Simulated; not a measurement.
## HfSi2As4 monolayer in a perpendicular field

Wanted: the out-of-plane response of the HfSi2As4 monolayer. A positive field points along +c.

Program: an electronic-structure code. Level of theory: plane-wave DFT, PBE-D3(BJ), built-in PAW. Results are calculated unless marked as measured.

This is a report of a sequence of runs, with most program output left out.

**1. Starting point**

The cell holds 7 atoms: 4 As, 2 Si and 1 Hf. Its edges and angles: a = 3.630 Å, b = 3.630 Å, c = 50.029 Å, α = 90.0°, β = 90.0°, γ = 120.0°. Vacuum lies along c.

**2. Relaxing the slab**

The starting cell is a guess, so the in-plane lattice and the atoms are relaxed first, with the slab cut off from its images along the normal.

Contents of input.yaml:

```yaml
crystal:
  lattice:
    - [3.63, 0.0, 0.0]
    - [-1.815, 3.1436722157, 0.0]
    - [0.0, 0.0, 50.0294887581]
  atoms:
    - { symbol: As, position: [0.0, 0.0, 0.4047612818] }
    - { symbol: Si, position: [0.3333333333, 0.6666666667, 0.4199917219] }
    - { symbol: As, position: [0.3333333333, 0.6666666667, 0.4645654334] }
    - { symbol: Hf, position: [0.0, 0.0, 0.5] }
    - { symbol: As, position: [0.3333333333, 0.6666666667, 0.5354345666] }
    - { symbol: Si, position: [0.3333333333, 0.6666666667, 0.5800082781] }
    - { symbol: As, position: [0.0, 0.0, 0.5952387182] }
  periodic: [true, true, false]
kpoints:
  mp_grid: { grid: [12, 12, 1] }
hamiltonian:
  xc: pbe
  dispersion: d3bj
scf:
  occupations: { method: fermi_dirac, width: 0.05 }
  convergence: { dr2_threshold: 1.0e-09 }
relax:
  f_tol: 0.004
  max_steps: 90
  cell: {}
output:
  write_potential: true
  write_density: true
  volumetric_format: npy
```

Launch:

```sh
$ dft run input.yaml --threads 4 --pin off --max-ram 6144MiB --backend cpu --events-out ev --progress --plain --runs-dir out
```

The job ended after 64 s (4 threads of Intel Xeon 6975P-C (Granite Rapids), shared host; peak memory 1.4 GiB).

Relaxation path:

```csv
step,energy less that of the first step (eV),largest force component (eV/Å),volume (Å³)
1,0.0000,3.1776,570.91
2,-1.3909,0.8871,571.29
3,-1.5683,0.0663,588.10
4,-1.5869,0.0520,603.74
5,-1.5875,0.0028,602.44
6*,-1.5891,0.0029,602.44
```

Relaxation steps marked * repeat the geometry before them on a plane-wave basis chosen anew for their cell, so energy and pressure can jump there.

Forces are held to the 12 operations that the run works with; a distortion that breaks them can't arise in this run.

```csv
cell as run,before,after,change
a (Å),3.630,3.729,+2.7 %
b (Å),3.630,3.729,+2.7 %
```

The atoms that moved most (Å, along periodic axes as changes of fractional coordinates times the final cell, across vacuum about the mean position):

```csv
atom,dx,dy,dz,length
As1,0.000,0.000,-0.218,0.218
As7,0.000,0.000,0.218,0.218
As3,0.000,0.000,0.196,0.196
As5,0.000,0.000,-0.196,0.196
Si2,0.000,0.000,0.093,0.093
Si6,0.000,0.000,-0.093,0.093
```

Numbers from this step:

* energy at zero smearing: -36421.3615 eV

The lattice constant a goes from 3.630 to 3.729 Å.

**3. Single point, field 0**

A sawtooth potential applies the field, turning back in the middle of the vacuum. With the dipole correction the typed value is the field outside the slab. The induced dipole is small, so the SCF threshold is tight.

The cell differs from the one that the last finished run ended in (c 50.029 → 27.965 Å).

Contents of input.yaml:

```yaml
crystal:
  lattice:
    - [3.7288918829, 0.0, 0.0]
    - [-1.8644459415, 3.2293150986, 0.0]
    - [0.0, 0.0, 27.9648578985]
  atoms:
    - { symbol: As, position: [0.0, 0.0, 0.3218324954] }
    - { symbol: Si, position: [0.3333333333, 0.6666666667, 0.3601954715] }
    - { symbol: As, position: [0.3333333333, 0.6666666667, 0.4436020449] }
    - { symbol: Hf, position: [0.0, 0.0, 0.5] }
    - { symbol: As, position: [0.3333333333, 0.6666666667, 0.5563979551] }
    - { symbol: Si, position: [0.3333333333, 0.6666666667, 0.6398045285] }
    - { symbol: As, position: [0.0, 0.0, 0.6781675046] }
kpoints:
  mp_grid: { grid: [18, 18, 1] }
  band_path:
    path: [[0, 0, 0], [0.5, 0, 0], [0.33333333, 0.33333333, 0], [0, 0, 0]]
    npoints: 16
hamiltonian:
  xc: pbe
  dispersion: d3bj
scf:
  occupations: { method: fermi_dirac, width: 0.02585 }
  convergence: { dr2_threshold: 1.0e-10 }
efield:
  axis: 3
  dipole_correction: true
  ramp_position: 0.97
  ramp_width: 0.06
  amplitude: 0
output:
  dos: { projected: true, e_range: [-6, 5] }
  write_potential: true
  write_density: true
  volumetric_format: npy
  elf: true
```

The job ended after 17 s (4 threads; peak memory 1.3 GiB).

Numbers from this step:

```
energy at zero smearing   : -36421.3650 eV
work function, upper face : 4.965 eV
dipole along the normal   : -6.35e-7 e·Å
```

Running mean over a fixed 2.8 Å (it still follows the layers) of the planar mean; the ramp of the sawtooth is left out. Electron's electrostatic potential energy less the Fermi level against z:

```csv
z (Å),electron's electrostatic potential energy less the Fermi level (eV)
4,4.96
5,4.96
6,4.91
7,4.03
8,1.25
9,-3.55
10,-4.21
11,-2.82
12,-1.21
13,-4.74
14,-6.17
15,-4.64
16,-1.16
17,-2.93
18,-4.26
19,-3.41
20,1.38
21,4.10
22,4.91
23,4.96
24,4.96
```

The density of states has structure finer than the step of the table below, so its rows give means over 0.2 eV, whole bins alone (the curve runs from -6 to 1.99 eV). Peaks (eV: height): -4.59: 8.38, -3.88: 11.2, -1.92: 8.74, -1.81: 9.59, -1.53: 12.7, -0.93: 11.6, -0.87: 11.1.

Table of density of states by energy, zero at the Fermi level; means over each step:

energy (eV), density of states (states/eV a cell) and a bar:
```
     -5.8        0.5 ##
     -5.6        0.5 ##
     -5.4        0.6 ##
     -5.2        1.3 #####
     -5.0        0.0 
     -4.8        0.6 ##
     -4.6        4.6 ##################
     -4.4        4.2 ################
     -4.2        4.4 #################
     -4.0        2.9 ###########
     -3.8        6.0 #######################
     -3.6        3.0 ###########
     -3.4        3.0 ############
     -3.2        4.9 ###################
     -3.0        3.4 #############
     -2.8        4.4 #################
     -2.6        4.6 ##################
     -2.4        4.0 ###############
     -2.2        5.3 ####################
     -2.0        6.3 ########################
     -1.8        5.7 ######################
     -1.6        4.7 ##################
     -1.4        4.2 ################
     -1.2        5.5 #####################
     -1.0        7.8 ##############################
     -0.8        5.8 ######################
     -0.6        2.5 ##########
     -0.4        1.7 #######
     -0.2        0.9 ###
      0.0        1.2 #####
      0.2        1.4 ######
      0.4        2.2 #########
      0.6        2.7 ##########
      0.8        2.1 ########
      1.0        0.6 ##
      1.2        0.5 ##
      1.4        1.5 ######
      1.6        1.8 #######
      1.8        3.0 ###########
```

Projected DOS per atom over height of the atomic layer and energy from the Fermi level. Layers: As Si As Hf As Si As from below.

Ten even steps from '0' (0.01 states/eV) to '9' (1.49 states/eV), each cell a mean:
```
2413142
1200021
0002000
0009000
0009000
0013100
0032300
2086802
6198916
5244425
8344438
6353536
4342434
4333334
4333334
3333333
3343433
3453543
2211122
0000000
0000000
0000000
```
Columns: height of the atomic layer (Å) from 9 to 19.0 (not evenly spaced); rows upwards: energy from the Fermi level (eV) from -5.96 to 1.96.

The electronic bands at the labelled points (eV, zero at the Fermi level):

```csv
point,band 44,band 45,band 46,band 47,band 48,band 49,band 50,band 51
Γ,-0.87,-0.87,0.10,0.10,0.73,1.65,1.90,2.86
halfway,-1.53,-1.09,-0.73,-0.68,0.43,1.70,1.76,2.85
M,-1.81,-1.52,-1.32,-0.21,-0.12,1.29,1.32,2.18
halfway,-2.06,-1.84,-1.39,-0.88,0.61,2.06,2.61,2.93
K,-2.71,-2.50,-1.53,-0.67,1.28,1.79,2.26,2.49
halfway,-1.75,-1.18,-0.92,-0.89,0.53,2.51,2.89,3.05
Γ,-0.87,-0.87,0.10,0.10,0.73,1.65,1.90,2.86
```

Electrostatic potential energy in the ca plane at fractional y = 0.667, with atoms of Si and As within 0.2 Å of it. With pseudopotentials it is smooth inside the atoms' cores, unlike the true potential.

Ten even steps from '0' (-25 eV) to '9' (7 eV), each cell a mean:
```
99999999999999999998777889999998865568899999
99999999999999999998767899999998865568999999
99999999999999999998777889999998866678899999
99999999999999999999887667888767777777667888
99999999999999999999874113675444578875444676
99999999999999999999860000463697368863895463
99999999999999999999850000363899368854997362
99999999999999999999861000463586378863785464
99999999999999999999875224786434678875334687
99999999999999999998877778898877877778778898
```
Columns run along c (16.0 Å, from fractional 0.05 to 0.63 of the cell; values clipped at the 3rd and 97th percentile), rows up along a (3.7 Å). Atoms in or near the plane, at fractional coordinates: Si at (0.36, 0.33), As at (0.44, 0.33), As at (0.56, 0.33).

ELF in the ca plane at fractional y = 0.667, with atoms of Si and As within 0.2 Å of it. It is the smooth field of the valence electrons, not physical close to the nuclei.

Values, 6 rows by 16 columns, each cell a mean:
```
0.00 0.00 0.00 0.00 0.01 0.17 0.59 0.58 0.50 0.15 0.18 0.29 0.13 0.20 0.28 0.09
0.00 0.00 0.00 0.00 0.01 0.13 0.52 0.58 0.58 0.23 0.30 0.43 0.13 0.30 0.42 0.16
0.00 0.00 0.00 0.00 0.00 0.02 0.16 0.46 0.71 0.56 0.59 0.67 0.30 0.60 0.62 0.58
0.00 0.00 0.00 0.00 0.00 0.00 0.03 0.29 0.38 0.68 0.50 0.39 0.35 0.49 0.31 0.79
0.00 0.00 0.00 0.00 0.00 0.01 0.05 0.34 0.48 0.66 0.55 0.47 0.35 0.54 0.41 0.76
0.00 0.00 0.00 0.00 0.00 0.05 0.28 0.52 0.73 0.47 0.55 0.68 0.23 0.55 0.64 0.45
```
Columns run along c (16.0 Å, from fractional 0.05 to 0.63 of the cell), rows up along a (3.7 Å). Atoms in or near the plane, at fractional coordinates: Si at (0.36, 0.33), As at (0.44, 0.33), As at (0.56, 0.33).

Valence density in the ca plane at fractional y = 0.667, with atoms of Si and As within 0.2 Å of it. It is the smooth field of the valence electrons, not physical close to the nuclei.

Ten steps, logarithmic in the rise over the least value, from '0' (0 e/Å³) to '9' (24 e/Å³), each cell a mean:
```
00000000011111000000111111111000000111110000
00000000111111000000011121110000000111110000
00000000011111000001111111111100000111110000
00000000011111110111221111122111011111110000
00000000001121111124432111234421111221100000
00000000001111122258862111268852221111100000
00000000001110122369973111379953221011100000
00000000001111122247852111258742221111100000
00000000001122111123332111233321111221100000
00000000011111110011111111111110011111110000
```
Columns run along c (16.0 Å, from fractional 0.19 to 0.76 of the cell), rows up along a (3.7 Å). Atoms in or near the plane, at fractional coordinates: Si at (0.36, 0.33), As at (0.44, 0.33), As at (0.56, 0.33), Si at (0.64, 0.33).

The work function of the upper face is 4.96 eV.

**4. Atoms held, field 0.1 V/Å**

Changes to input.yaml since step 3:

```diff
@@ -29,5 +29,4 @@
   ramp_width: 0.06
-  amplitude: 0
+  amplitude: 0.1
 output:
-  dos: { projected: true, e_range: [-6, 5] }
   write_potential: true
@@ -35,2 +34 @@
   volumetric_format: npy
-  elf: true
```

Wall time 18 s (4 threads); peak memory 1.2 GiB.

The dipole is 0.0801 e·Å.

**5. Atoms held, field -0.1 V/Å**

Changes to input.yaml since step 4:

```diff
@@ -29,3 +29,3 @@
   ramp_width: 0.06
-  amplitude: 0.1
+  amplitude: -0.1
 output:
```

Elapsed: 18 s, on 4 threads; peak memory 1.2 GiB; 71 s of CPU time.

The dipole is -0.0801 e·Å.

**6. Response, atoms held**

This step: plane-wave DFT, PBE-D3(BJ), built-in PAW; response to a field along the normal, atoms held.

The dipoles give the slope, and the difference of two potentials shows where the field is screened.

Numbers from this step:

```yaml
equivalent_conductor_thickness_p_eps_0ae: 12.04 Å
distance_between_the_outer_atoms: 9.965 Å
```

Table of dipole of the cell by applied field:

```csv
applied field (V/Å),dipole of the cell (e·Å)
-0.1000,-0.0801
0.0000,-6.4e-7
0.1000,0.0801
```

Local field over the applied field, running mean. From the potentials at -0.1 and 0.1 V/Å; running mean over 2.5 Å. Table of local field over applied field by z:

```csv
z (Å),local field over applied field
4.5,0.998
5.0,0.994
5.5,0.982
6.0,0.953
6.5,0.885
7.0,0.763
7.5,0.597
8.0,0.419
8.5,0.248
9.0,0.118
9.5,0.0654
10.0,0.0582
10.5,0.0611
11.0,0.0727
11.5,0.0706
12.0,0.0428
12.5,0.0283
13.0,0.0324
13.5,0.0300
14.0,0.0249
14.5,0.0305
15.0,0.0322
15.5,0.0286
16.0,0.0447
16.5,0.0716
17.0,0.0719
17.5,0.0606
18.0,0.0583
18.5,0.0666
19.0,0.125
19.5,0.259
20.0,0.432
20.5,0.609
21.0,0.773
21.5,0.892
22.0,0.956
22.5,0.983
23.0,0.994
23.5,0.998
```

Electrons, planar mean, per unit field. The induced electron density by z:

```csv
z (Å),induced electron density (e/Å³ per V/Å)
4.5,9.0e-6
5.0,2.8e-5
5.5,8.3e-5
6.0,2.3e-4
6.5,6.0e-4
7.0,0.00142
7.5,0.00278
8.0,0.00343
8.5,0.00145
9.0,8.0e-4
9.5,6.2e-4
10.0,-0.00119
10.5,-8.0e-4
11.0,6.4e-4
11.5,3.0e-4
12.0,3.0e-4
12.5,6.2e-4
13.0,-2.0e-4
13.5,-0.00108
14.0,4.1e-5
14.5,0.00110
15.0,8.4e-5
15.5,-6.4e-4
16.0,-2.3e-4
16.5,-3.5e-4
17.0,-6.1e-4
17.5,9.3e-4
18.0,0.00106
18.5,-6.9e-4
19.0,-8.2e-4
19.5,-0.00158
20.0,-0.00345
20.5,-0.00268
21.0,-0.00135
21.5,-5.7e-4
22.0,-2.2e-4
22.5,-7.7e-5
23.0,-2.6e-5
23.5,-8.3e-6
```

By hand: between -0.1 and 0.1 V/Å the dipole changes by 0.1602 e·Å, a slope of 0.8011 e·Å²/V. A perfect conductor of thickness t has p = ε₀AEt, so t = 180.95 × 0.8011 / 12.042 = 12.04 Å (e/ε₀ = 180.95 V·Å, A in Å²).

The induced dipole is that of a conductor 12.04 Å thick.

**7. Summary of results**

- gap without field: none
- work function, upper face: 4.96 eV
- equivalent conductor thickness, atoms held: 12.0 Å

In words: The induced dipole equals that of a perfect conductor 12.04 Å thick, while the outer atoms lie 9.96 Å apart. There is no gap over 0.03 eV, with or without the field. The main runs have no spin polarisation; a magnetic state could lie lower and would change these results. Spin-orbit coupling is left out, which matters for the bands of elements this heavy. The outer anions sit over the metal atoms, one of several polytypes of such layers and not the lowest for every compound.

[Logs are printed without paths, hosts, clocks, repeated set-up lines and the standing remarks that a program may print on its own settings, such as how far it seeks lower states.]

[Hosts, paths, dates, database ids (printed as entryN), source tags and the programs' standing remarks are cut or masked in the printed files.]

[Maps of the electrostatic potential energy from the program leave out the sawtooth potential of an applied field or a dipole correction, so their vacuum need not be flat; planar profiles and work functions include it.]

[The density of states shown here was stored with 400 of the rows of the run's finer table, so its peaks can read low, often by over a quarter, or be missed, and its means over a window can be off by a tenth or more.]
